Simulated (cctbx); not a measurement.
# Resonant diffraction in Mn14AlCu

Space group P-6m2 (no. 187), a = 5.0960 Å, b = 5.0960 Å, c = 8.4240 Å, α = 90.00°, β = 90.00°, γ = 120.00°.

```
atom  mult.       x       y       z  Ueq (Å²)
 Cu1      1       0       0     1/2    0.0129
 Mn1      2     2/3     1/3  0.7490    0.0114
 Mn2      6  0.6625  0.8313  0.7534    0.0192
 Mn3      3  0.4980  0.5020     1/2    0.0113
 Mn4      3  0.5015  0.4985       0    0.0224
 Al1      1       0       0       0    0.0190
```

This is a model crystal, built by substitution and not relaxed, with assumed displacement parameters.

Calculated with cctbx: free-atom f′ and f″ from the Sasaki tables, no fine structure; amplitudes in electrons.

How do |F(hkl)| and |F(−h−k−l)| change across the Mn K edge?

```text
E (eV)    f'(Mn)   f''           |F|0 1 0        |F|1 1 2        |F|0 1 2        |F|0 0 2
   5939   -2.19   0.55        4.8/   5.0      1.3/   1.3      0.5/   0.6      1.2/   1.2
   6289   -3.00   0.50        3.3/   3.5      0.3/   0.3      1.1/   1.1      0.5/   0.5
   6419   -3.73   0.48        1.9/   2.3      1.5/   1.5      2.4/   2.4      1.6/   1.6
   6479   -4.48   0.47        0.9/   1.4      2.9/   2.9      3.7/   3.7      3.0/   3.0
   6509   -5.18   0.47        1.5/   1.8      4.2/   4.2      5.0/   5.0      4.3/   4.3
   6524   -5.91   0.46        2.8/   3.0      5.6/   5.6      6.3/   6.3      5.7/   5.7
   6531   -6.58   0.46        4.2/   4.2      6.9/   6.9      7.5/   7.5      6.9/   6.9
   6535   -7.29   0.46        5.6/   5.6      8.2/   8.2      8.8/   8.8      8.2/   8.2
   6543   -7.51   3.96       10.1/   8.3     10.7/  10.7     11.1/  11.0     10.7/  10.7
   6547   -6.67   3.95        9.1/   7.2      9.5/   9.5      9.8/   9.8      9.4/   9.4
   6554   -5.93   3.95        8.5/   6.4      8.5/   8.5      8.8/   8.7      8.4/   8.4
   6569   -5.12   3.93        8.1/   5.9      7.5/   7.5      7.8/   7.7      7.4/   7.4
   6599   -4.33   3.89        8.0/   5.8      6.7/   6.7      6.9/   6.8      6.7/   6.7
   6689   -3.23   3.79        8.3/   6.3      6.1/   6.1      6.0/   5.9      6.0/   6.0
   6939   -2.10   3.55        9.1/   7.5      6.0/   6.0      5.6/   5.5      5.8/   5.8
```

The edge is at 6539 eV. f′ of Mn falls from -3.7 e at 6419 eV to -7.3 e at 4 eV below it, and f″ steps from 0.46 to 3.95 e across it. Over that approach |F| changes by +195 % (0 1 0), +447 % (1 1 2), +267 % (0 1 2) and +412 % (0 0 2): a reflection falls where Mn scatters in phase with the total and rises where it scatters against it; it hardly moves where the Mn term is small or cancels by symmetry or lies in quadrature to the total. The f″ term interferes with the normal scattering with opposite sign for the two Friedel mates. The largest Friedel difference in the scan is 43.5 % of the mean (0 1 0, at 6479 eV).

The run (cctbx, resonant scattering, Mn14AlCu) took 0.39 s on 1 thread of Arm Neoverse N1, shared host.

[Logs are printed without paths, hosts, clocks, repeated set-up lines and the standing remarks that a program may print on its own settings, such as how far it seeks lower states.]
